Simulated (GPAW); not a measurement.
# wurtzite (AlN)₁₋ₓ(ScN)ₓ at x = 0: the N K absorption edge, part 3 of 3

What does the N K edge look like in wurtzite (AlN)₁₋ₓ(ScN)ₓ at x = 0?

GPAW 26.7.0; X-ray absorption from dipole matrix elements to empty bands, plane-wave PAW LDA.

So far. Step 5 (Spectrum with XCH, N atom 2): Main maxima below 23 eV (height): 2.3 eV (1.89), 4.8 eV (2.32), 7.0 eV (2.09), 10.9 eV (0.68) and 20.8 eV (1.14). A K edge sees empty p states on the absorber. Step 5 (Spectrum with XCH, N atom 2): The total-energy difference is 403.58 eV. One term is added: -7.76 eV, since the hole is spin-paired here and a spin-polarised one costs that much less in the free atom (computed apart). The photon energy is then 395.82 eV.

## 7. Spectrum with XCH, Al atom 1

The holes are 5.0 Å apart. The excited electron is kept in the cell, where it fills the lowest empty states and screens the hole. After the field has converged, empty bands are computed with the density fixed and the dipole matrix elements are summed.

The absorber has 3 N at 1.89 Å and 1 N at 1.90 Å (tetrahedral).

Input file xas.py:

```python
import numpy as np
from ase import Atoms
from ase.parallel import parprint, paropen
from gpaw import GPAW, PW, FermiDirac, Mixer, MixerDif, setup_paths
from gpaw.test import gen
setup_paths.insert(0, '.')
gen('Al', name='fch1s', xcname='LDA', corehole=(1, 0, 1), write_xml=True)
from gpaw.mpi import world
world.barrier()

atoms = Atoms('AlNAlNAlNAlNAlNAlNAlNAlN',
    cell=[[6.224, 0, 0],
     [0, 5.390142, 0],
     [0, 0, 4.982]],
    scaled_positions=[[0, 0.9999632, 0.0009048],
     [0, 0.3331413, 0.118979],
     [0, 0.3333323, 0.5008833],
     [0, 0.9999946, 0.6190664],
     [0.249999, 0.4999673, 0.0009026],
     [0.250012, 0.8331349, 0.1189792],
     [0.2499991, 0.8333282, 0.5008819],
     [0.2500119, 0.4999973, 0.6190686],
     [0.5, 0.9999691, 0.0009008],
     [0.5, 0.333138, 0.1189803],
     [0.5, 0.3333264, 0.5008793],
     [0.5, 0.9999981, 0.6190675],
     [0.750001, 0.4999673, 0.0009026],
     [0.749988, 0.8331349, 0.1189792],
     [0.7500009, 0.8333282, 0.5008819],
     [0.7499881, 0.4999973, 0.6190686]],
    pbc=True)
atoms.calc = calc = GPAW(legacy_gpaw=True, mode=PW(500, force_complex_dtype=True), xc='LDA', setups={0: 'fch1s'},
    kpts={'size': (3, 3, 3), 'gamma': True}, occupations=FermiDirac(0.04),
    charge=-1, mixer=Mixer(0.1, 5, 50), maxiter=150,
    convergence={'density': 0.0001, 'eigenstates': 1e-6}, txt='scf.txt')
energy = atoms.get_potential_energy() + calc.get_reference_energy()
ef = calc.get_fermi_level()
out = dict(energy=energy, fermi=ef, forces=atoms.get_forces().tolist())
parprint(f'all-electron energy {energy:.4f} eV, Fermi level {ef:.4f} eV')
ev = np.array([[calc.get_eigenvalues(k, s) for k in range(len(calc.get_ibz_k_points()))] for s in range(calc.get_number_of_spins())])
out['homo'], out['lumo'], out['counts'] = ev[ev < ef].max(), ev[ev > ef].min(), sorted(set((ev < ef).sum((0, 2)).tolist()))
out['filled'] = (ev[:, 0] < ef).sum(1).tolist()

from ase.units import Ha
from gpaw.xas import dipole_matrix_elements
nb = int(calc.get_number_of_electrons() / 2) + 87
top, nb = nb, nb + 8 + nb // 12
nscf = calc.fixed_density(kpts={'size': (4, 4, 4), 'gamma': True}, nbands=nb,
    convergence={'bands': top, 'eigenstates': 5e-3}, maxiter=60, txt='nscf.txt')
cell = atoms.cell.array
ops = [cell.T @ U.T @ np.linalg.inv(cell.T) for U in nscf.wfs.kd.symmetry.op_scc]
filled = [32]  # bands filled in the ground state, by spin
E = np.arange(-6, 30, 0.1)
fwhm = np.interp(E, [4, 25], [0.9, 3.5])
Y, X, zero, highest = 0, 0, 1e9, 1e9
for spin in range(nscf.get_number_of_spins()):
    wfs = nscf.wfs
    mine = wfs.bd.get_slice()  # this rank's bands
    A = dipole_matrix_elements(wfs.setups[0])
    eps = np.zeros((wfs.kd.nibzkpts, nb))
    d = np.zeros((3, A.shape[1], wfs.kd.nibzkpts, nb), complex)
    for kpt in wfs.kpt_u:
        if kpt.s == spin and 0 in kpt.P_ani:
            eps[kpt.k, mine] = kpt.eps_n * Ha
            d[:, :, kpt.k, mine] = (kpt.weight * wfs.nspins / 2) ** 0.5 * np.inner(A, kpt.P_ani[0])
    world.sum(eps)
    world.sum(d)
    T = np.einsum('amkn,bmkn->abkn', d, d.conj()).real
    T = sum(np.einsum('ai,ijkn,bj->abkn', R, T, R) for R in ops) / len(ops)
    empty = np.ones_like(eps, bool) & (np.arange(nb) >= filled[spin])
    zero, highest = min(zero, eps[empty].min()), min(highest, eps[:, top - 1].min())
    lines = [(eps, T, empty)] if spin == 0 else lines + [(eps, T, empty)]
for eps, T, empty in lines:
    f = np.einsum('aakn->akn', T).reshape(3, -1)
    x = eps.ravel() - zero
    w = np.interp(x, E, fwhm) / 2.35482
    g = np.exp(-0.5 * ((E[:, None] - x) / w) ** 2) / (w * (2 * np.pi) ** 0.5)
    Y = Y + (f * empty.ravel()) @ g.T
    X = X + (f * ~empty.ravel()) @ g.T
out.update(E=E.round(2).tolist(), xas=Y.tolist(), xes=X.tolist(), zero=zero, valid=highest - zero, nk=len(eps), nb=nb)
for i in range(0, len(E), 10):
    parprint(f'{E[i]:7.2f}', *(f'{v:10.3e}' for v in Y[:, i]))
import json
with paropen('out.json', 'w') as f:
    json.dump(out, f)
```

Started as:

```sh
$ OMP_NUM_THREADS=1 mpirun -n 4 gpaw python xas.py
```

Numbers of over 12 decimals in the logs are rounded to 6 here.

The log of the run:

```text
Input parameters:
  charge: -1
  convergence: {density: 0.0001,
                eigenstates: 1e-06}
  kpts: {gamma: True,
         size: (3, 3, 3)}
  maxiter: 150
  mixer: {backend: pulay,
          beta: 0.1,
          method: separate,
          nmaxold: 5,
          weight: 50}
  mode: {ecut: 500.0,
         force_complex_dtype: True,
         name: pw}
  occupations: {fixmagmom: False,
[...]
*p    :     0.562239
*d    :     0.000000
--------------------------------

Diagonalizing with gridspacing h=0.050

state   all-electron     PAW
-------------------------------
3s:      -0.683483    -0.683641
3p:      -0.437761    -0.437937
*d:                   -0.137096
*f:                   -0.021062
-------------------------------
all-electron energy -62954.2605 eV, Fermi level 10.8395 eV
[...]
28.00  6.158e-06  6.095e-06  6.585e-06
  29.00  5.266e-06  5.382e-06  4.849e-06
[key lines of the parts left out:]
Converged after 15 iterations.
Dipole moment: (-0.000000, 4.637038, -7.308537) |e|*Ang
Free energy:   -132.943327
Fermi level: 10.83951
```

It took 1.7 min on 4 MPI ranks of Arm Neoverse V1, shared host; peak memory 0.38 GiB.

The Al K spectrum, Al atom 1, excited-electron core hole (neutral cell) (energy from the bottom of the conduction band, which holds the excited electron; intensity scaled to a mean of 1 over the first 20 eV; polarised curves are means over the symmetry-equivalent atoms):

```tsv
E (eV)	isotropic	ε ⊥ c	ε ∥ c
-2.0	0.00	0.00	0.00
-1.0	0.00	0.00	0.00
0.0	0.03	0.02	0.04
1.0	0.97	0.92	1.07
2.0	1.44	1.42	1.47
3.0	0.63	0.51	0.87
4.0	0.81	0.54	1.34
5.0	1.30	1.09	1.71
6.0	1.96	2.28	1.33
7.0	2.14	2.80	0.81
8.0	1.03	1.15	0.80
9.0	0.95	0.79	1.26
10.0	1.06	0.87	1.43
11.0	0.96	0.80	1.29
12.0	0.66	0.57	0.84
13.0	0.51	0.48	0.58
14.0	0.59	0.56	0.65
15.0	0.63	0.60	0.69
16.0	0.77	0.74	0.81
17.0	1.02	1.05	0.96
18.0	1.12	1.23	0.89
19.0	0.98	1.10	0.72
20.0	0.75	0.82	0.60
21.0	0.56	0.59	0.50
22.0	0.45	0.46	0.42
23.0	0.41	0.40	0.42
```

Main maxima below 22 eV (height): 1.6 eV (1.66), 6.6 eV (2.39), 10.1 eV (1.06) and 17.9 eV (1.12). 

The total-energy difference is 1566.45 eV. One term is added: -13.88 eV, since the hole is spin-paired here and a spin-polarised one costs that much less in the free atom (computed apart). The photon energy is then 1552.57 eV. The tabulated edge of the element is 1559 eV. The functional leaves an error in such absolute values: in the free atom LDA prices this hole 7.2 eV below PBE (computed apart), and PBE is itself good to a few eV.

## 8. Outcome

```
absorber and edge                               : N K, atom 2 of the ground-state input (counted from 1)
surroundings                                    : 3 Al at 1.89 Å and 1 Al at 1.90 Å (tetrahedral)
highest intensity below 16 eV                   : 4.8 eV above the zero, height 2.32
photon energy of the zero, with the added terms : 395.8 eV (raw 403.6 eV; LDA puts this hole about 4 eV below PBE, itself good to a few eV)
```

**Reading.** The N K edge of atom 2, with 3 Al at 1.89 Å and 1 Al at 1.90 Å (tetrahedral), has its highest intensity of the first 16 eV at 4.8 eV above the zero, near 401 eV in photon energy (LDA puts this hole about 4 eV below PBE, itself good to a few eV), 2.3 times the mean level of the first 20 eV (Gaussian full width 0.9 eV up to 4 eV, rising linearly to 3.5 eV at 25 eV). At the N K edge of atom 2 polarisation matters most near 4.5 eV, where the curves differ by 0.9 on this scale. The holes are only 5.0 Å apart, so the shape is probably not converged with cell size; no larger cell was run here. The mesh is coarse (0.32 Å⁻¹ between points), so small maxima may be mesh ripples. Lifetime broadening is put in by hand, and intensities beyond about 20 eV depend on it and on the partial waves.

[Banner, clock and machine lines of the logs are left out without a mark of their own.]

[Logs are printed without paths, hosts, clocks, repeated set-up lines and the standing remarks that a program may print on its own settings, such as how far it seeks lower states.]

[Hosts, paths, dates, database ids (printed as entryN), source tags and the programs' standing remarks are cut or masked in the printed files.]

[Lists of maxima count a maximum above −3 eV only where it reaches 4 % of the highest in the window and stands out from its surroundings by 2 % of it (1.5 % where it reaches 55 %); shoulders and weaker maxima are passed over, and of the rest the first, up to two pre-edge ones and the few strongest are named.]
